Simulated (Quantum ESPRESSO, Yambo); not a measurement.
# AlN (honeycomb monolayer): G0W0 with Yambo, start to end, part 2 of 3

Aim: the G0W0 gap of AlN (honeycomb monolayer) on PBE, step by step.

Quantum ESPRESSO 7.5 and Yambo 5.3.0; PBE and many-body steps on it, plane waves. Known limits of the many-body steps: not at the basis limit.

So far. Step 2 (Ground state): The gap is indirect, with the least direct gap 0.71 eV higher. Step 3 (Bands along the symmetry lines): The gap is 2.906 eV, as in the run before at this level.

### Step 4. Empty states on the mesh, 9×9×1 mesh, 314 bands

Level of this step: DFT, PBE, plane waves, norm-conserving pseudopotentials (Quantum ESPRESSO).

The sums over transitions need many empty states on a uniform mesh; this step solves for them.

pw.in

```
&control
  calculation = 'nscf'
  prefix = 'x'
  outdir = 'o'
  pseudo_dir = 'pseudo'
/
&system
  ibrav = 0
  nat = 2
  ntyp = 2
  ecutwfc = 72.0
  nbnd = 314
  force_symmorphic = .true.
/
&electrons
  conv_thr = 1e-9
  electron_maxstep = 80
  diago_full_acc = .true.
  diago_thr_init = 5e-6
/
ATOMIC_SPECIES
  Al 26.982 Al.upf
  N 14.007 N.upf
CELL_PARAMETERS angstrom
  3.1273653007 -0.0000000002 0.0000000000
  -1.5636826502 2.7083777974 0.0000000000
  0.0000000000 0.0000000000 14.0000000000
ATOMIC_POSITIONS crystal
  Al 0.3333333333 0.6666666667 0.5000000000
  N 0.6666666667 0.3333333333 0.5000000000
K_POINTS automatic
  9 9 1 0 0 0
```

On the command line:

```console
> OMP_NUM_THREADS=1 mpirun -n 4 pw.x -nk 4 -in pw.in > pw.out
```

What it wrote:

```text
[banner, memory and clock lines left out]
Program PWSCF v.7.5 starts

     Atomic positions and unit cell read from directory:
     o/x.save/

     Message from routine setup:
     using ibrav=0 with symmetry is DISCOURAGED, use correct ibrav instead

     G-vector sticks info

     bravais-lattice index     =            0
     lattice parameter (alat)  =       5.9099  a.u.
     unit-cell volume          =     800.2257 (a.u.)^3
     number of atoms/cell      =            2
     number of atomic types    =            2
     number of electrons       =         8.00
     number of Kohn-Sham states=          314
     kinetic-energy cutoff     =      72.0000  Ry
     charge density cutoff     =     288.0000  Ry
     Exchange-correlation= PBE
                           (   1   4   3   4   0   0   0)

     celldm(1)=   5.909864  celldm(2)=   0.000000  celldm(3)=   0.000000
     celldm(4)=   0.000000  celldm(5)=   0.000000  celldm(6)=   0.000000

     crystal axes: (cart. coord. in units of alat)
               a(1) = (   1.000000  -0.000000   0.000000 )
               a(2) = (  -0.500000   0.866025   0.000000 )
               a(3) = (   0.000000   0.000000   4.476612 )

     reciprocal axes: (cart. coord. in units 2 pi/alat)
               b(1) = (  1.000000  0.577350 -0.000000 )
               b(2) = (  0.000000  1.154701 -0.000000 )
               b(3) = ( -0.000000 -0.000000  0.223383 )
     Pseudo is Norm-conserving + core correction, Zval =  3.0
     Generated using ONCVPSP code by D. R. Hamann
     Using radial grid of 1876 points,  6 beta functions with:
     Pseudo is Norm-conserving + core correction, Zval =  5.0
     Generated using ONCVPSP code by D. R. Hamann
     Using radial grid of 1058 points,  4 beta functions with:
     Al                3.00    26.98200     Al( 1.00)
     N                 5.00    14.00700     N ( 1.00)

     12 Sym. Ops. (no inversion) found

   Cartesian axes

     site n.     atom                  positions (alat units)
         1        Al     tau(   1) = (  -0.0000000   0.5773503   2.2383058  )
         2        N      tau(   2) = (   0.5000000   0.2886751   2.2383058  )

     number of k points=    12
                       cart. coord. in units 2pi/alat
        k(    1) = (   0.0000000   0.0000000   0.0000000), wk =   0.0246914
        k(    2) = (   0.0000000   0.1283001   0.0000000), wk =   0.1481481
        k(    3) = (   0.0000000   0.2566001   0.0000000), wk =   0.1481481
[...]
k(   11) = (   0.2222222   0.5132002   0.0000000), wk =   0.2962963
        k(   12) = (   0.3333333   0.5773503   0.0000000), wk =   0.0493827

     Dense  grid:    65915 G-vectors     FFT dimensions: (  32,  32, 144)

     The potential is recalculated from file :
     o/x.save/charge-density

     Starting wfcs are    8 randomized atomic wfcs +  306 random wfcs

     Band Structure Calculation

     End of band structure calculation

          k = 0.0000 0.0000 0.0000 (  8153 PWs)   bands (ev):

   -16.7951  -5.3909  -3.8424  -3.8424  -0.2263   1.8482   2.2438   3.9979
     4.2945   7.0144   7.3737   8.8420   8.8420  11.0821  11.7507  14.2870
    14.9123  14.9123  17.3949  18.2180  18.4878  18.4878  19.2407  20.4651
[...]
[... 28 further rows ...]
[...]
106.2942 107.0911

          k = 0.0000 0.1283 0.0000 (  8196 PWs)   bands (ev):

[...]
[... 28 further rows ...]
[...]
104.6404 105.3653

          k = 0.0000 0.2566 0.0000 (  8226 PWs)   bands (ev):

[...]
36.7655  37.2531  37.4331  37.8505  38.2207  38.3669  40.0332  40.9210
     [... 28 further rows ...]
   104.5462 104.8411 104.8783 105.0926 105.8637 106.1681 106.2259 106.8662
   106.9141 107.5954

          k = 0.0000 0.3849 0.0000 (  8248 PWs)   bands (ev):

     [... further k-points ...]

     highest occupied, lowest unoccupied level (ev):    -3.1324   -0.2263

     XML data file, pseudopotentials, collected wavefunctions
```

Wall time 99 s (4 MPI ranks of Arm Neoverse V1, shared host); peak memory 1.1 GiB.

Numbers from this step:

```
gap                                                           : 2.906 eV
k of the valence top                                          : 0.3333, 0.3333, 0
k of the conduction bottom                                    : 0, 0, 0
least direct gap                                              : 3.616 eV
k points computed                                             : 12
lowest point of the top converged band, above the valence top : 108.4977 eV
```

On this mesh the gap is 2.906 eV.

### Step 5. Conversion and set-up

This step: Yambo 5.3.0; conversion and set-up on PBE, plane waves, norm-conserving pseudopotentials.

The states are converted to the many-body program's format and the q mesh is built.

On the command line:

```console
> (cd o/x.save; p2y > p2y.log; mv SAVE ../..); yambo > setup.log
```

What it wrote:

```text
 Yambo, version 5.3.0

 [02] CORE Variables Setup
 =========================

  [02.01] Unit cells
  ==================

  Cell kind             :  HCP
  Atoms in the cell     :  Al  N
  number of Al atoms    :  1
  number of N  atoms    :  1

  List of atomic masses
  Mass of Al    :  26.98200
  Mass of N     :  14.00700

  List of atomic coordinates    : [cc]
  Al1       : -0.10652E-09   3.4121       13.228      order 1
  N1       :   2.95493   1.70603  13.22808  order 2

  Alat factors          :   5.90986   5.11809  26.45617 [a.u.]
  Direct lattice volume :  800.2257 [a.u.]
  Direct lattice vectors:  A[ 1 ]  A[ 2 ]  A[ 3 ]
   A[ 1 ]:   1.0000     -0.73845E-10   0.0000      [iru]
    5.9099     -0.37795E-09   0.0000      [cc]
   A[ 2 ]: -0.500000  1.000000  0.000000  [iru]
  -2.954932  5.118092  0.000000  [cc]
   A[ 3 ]:  0.000000  0.000000  1.000000  [iru]
    0.00000   0.00000  26.45617  [cc]

  Recip. lattice volume :  0.309975 [a.u.]
  Recip. lattice vectors:  B[ 1 ]  B[ 2 ]  B[ 3 ]
   B[ 1 ]:  1.000000  0.500000  0.000000  [iku]
   1.063169  0.613821 -0.000000  [cc]
   B[ 2 ]:  0.73845E-10   1.0000       0.0000      [iku]
   0.78510E-10   1.2276      -0.0000      [cc]
   B[ 3 ]:  0.000000  0.000000  1.000000  [iku]
  -0.000000 -0.000000  0.237494  [cc]

  [02.02] Symmetries
  ==================

  Inversion symmetry    : yes
  Spatial inversion     : no
  Inversion index       :  13
  K-space Time-reversal : yes
  Magnetic symmetries   : no
  Time-reversal derived K-space symmetries:  13  24
  Group table correct   : yes
  Symmetries units      :  [cc]

   [S  1]:   1.0000      0.34192E-26   0.0000      0.49690E-16   1.0000       0.0000       0.0000       0.0000       1.0000
   [S  2]:  -1.0000      0.12790E-09   0.0000      0.11077E-09   1.0000       0.0000       0.0000       0.0000      -1.0000
   [S  3]: -0.500000  0.866025  0.000000 -0.866025 -0.500000  0.000000  0.000000  0.000000  1.000000
[...]
[S  9]: -0.500000 -0.866025  0.000000  0.866025 -0.500000  0.000000  0.000000  0.000000 -1.000000
   [S 10]: -0.500000  0.866025  0.000000 -0.866025 -0.500000  0.000000  0.000000  0.000000 -1.000000
     [... 12 further rows ...]
   [S*23]: -0.500000 -0.866025 -0.000000 -0.866025  0.500000 -0.000000 -0.000000 -0.000000 -1.000000
   [S*24]: -0.500000  0.866025 -0.000000  0.866025  0.500000 -0.000000 -0.000000 -0.000000 -1.000000

  [02.03] Reciprocal space
  ========================

  nG shells         :   3204
  nG charge         :   65915
  nG WFs            :  10383
  nC WFs            :   8298
  G-vecs. in first 80 shells:  [ Number ]
     1    3    5    7    9   11   17   29   41
    53   55   67   69   81   93   95  107  113
   115  127  139  151  163  175  177  189  195
[...]
777   789   801   825   837   849   861   873
  ...
  Shell energy in first 80 shells:  [ mHa ]
[...]
WF components:   8153
  K [ 2]         [rlu]:  0.79364E-27  0.11111       0.0000
         WF components:   8196
  K [ 3]         [rlu]: -0.16439E-26  0.22222       0.0000
         WF components:   8226
[...]
K [ 8]         [rlu]:  0.111111  0.333333  0.000000
[...]
K [ 9]         [rlu]:  0.111111  0.444444  0.000000
[...]
K [10]         [rlu]:  0.222222  0.222222  0.000000
[...]
K [11]         [rlu]:  0.222222  0.333333  0.000000
         WF components:   8269
  K [12]         [rlu]:  0.333333  0.333333  0.000000
         WF components:   8298

  [02.05] Energies & Occupations
  ==============================

  [X] === General ===
  [X] Electronic Temperature                        :  0.000000  0.000000 [eV K]
  [X] Bosonic    Temperature                        :  0.000000  0.000000 [eV K]
  [X] Finite Temperature mode                       : no
  [X] El. density                                   :  0.67464E+23 [cm-3]
  [X] Fermi Level                                   : -3.132387 [eV]

  [X] === Gaps and Widths ===
  [X] Conduction Band Min                           :  2.906104 [eV]
  [X] Valence Band Max                              :  0.000000 [eV]
  [X] Filled Bands                                  :   4
  [X] Empty Bands                                   :    5  314
  [X] Direct Gap                                    :  3.616069 [eV]
  [X] Direct Gap localized at k                     :  1
  [X] Indirect Gap                                  :  2.906104 [eV]
  [X] Indirect Gap between kpts                     :  12   1
  [X] Last valence band width                       :  1.189183 [eV]
  [X] 1st conduction band width                     :  3.103940 [eV]

  E @ K [ 1]:  [eV]
  -13.66270  -2.25849  -0.70996  -0.70996   2.90610   4.98062   5.37620   7.13028
  occ @ K [ 1]
[...]
E @ K [ 2]:  [eV]
[...]
occ @ K [ 2]
[...]
E @ K [ 3]:  [eV]
[...]
occ @ K [ 3]
[...]
E @ K [ 8]:  [eV]
[...]
occ @ K [ 8]
[...]
E @ K [ 9]:  [eV]
[...]
occ @ K [ 9]
[...]
E @ K [10]:  [eV]
[...]
occ @ K [10]
[...]
E @ K [11]:  [eV]
[...]
occ @ K [11]
[...]
E @ K [12]:  [eV]
  -12.09056  -3.83031  -3.60656   0.00000   6.01004   8.07562   8.31341   9.15239
  occ @ K [12]
   2.000000  2.000000  2.000000  2.000000  0.000000  0.000000  0.000000  0.000000

 [03] Transferred momenta grid and indexing
 ==========================================

 IBZ Q-points                                      :  12
 BZ  Q-points                                      :   81

 K/Q-points units:
 rlu = crystal or reduced units; cc = cartesian coordinates; iku = interal k-units

 Q [ 1]         [rlu]:  0.000000  0.000000  0.000000
 Q [ 2]         [rlu]:  0.63752E-17  0.11111       0.0000
 Q [ 3]         [rlu]:  0.12750E-16  0.22222       0.0000
[...]
Q [ 8]         [rlu]:  0.111111  0.333333  0.000000
 Q [ 9]         [rlu]:  0.111111  0.444444  0.000000
 Q [10]         [rlu]:  0.222222  0.222222  0.000000
 Q [11]         [rlu]:  0.222222  0.333333  0.000000
 Q [12]         [rlu]:  0.333333  0.333333  0.000000

  [03.01] X indexes
  =================

   [03.01.01] Sigma indexes
   ========================

 [06] Game Over & Game summary
```

[end of part 2 of 3]

[Paths, hosts, dates, memory and timing lines, banners, echoed tables and standing remarks are left out of the program output.]

[Logs are printed without paths, hosts, clocks, repeated set-up lines and the standing remarks that a program may print on its own settings, such as how far it seeks lower states.]

[Runs of the session that timed out or met a known fault of the program may be left out.]

[Hosts, paths, dates, database ids (printed as entryN), source tags and the programs' standing remarks are cut or masked in the printed files.]
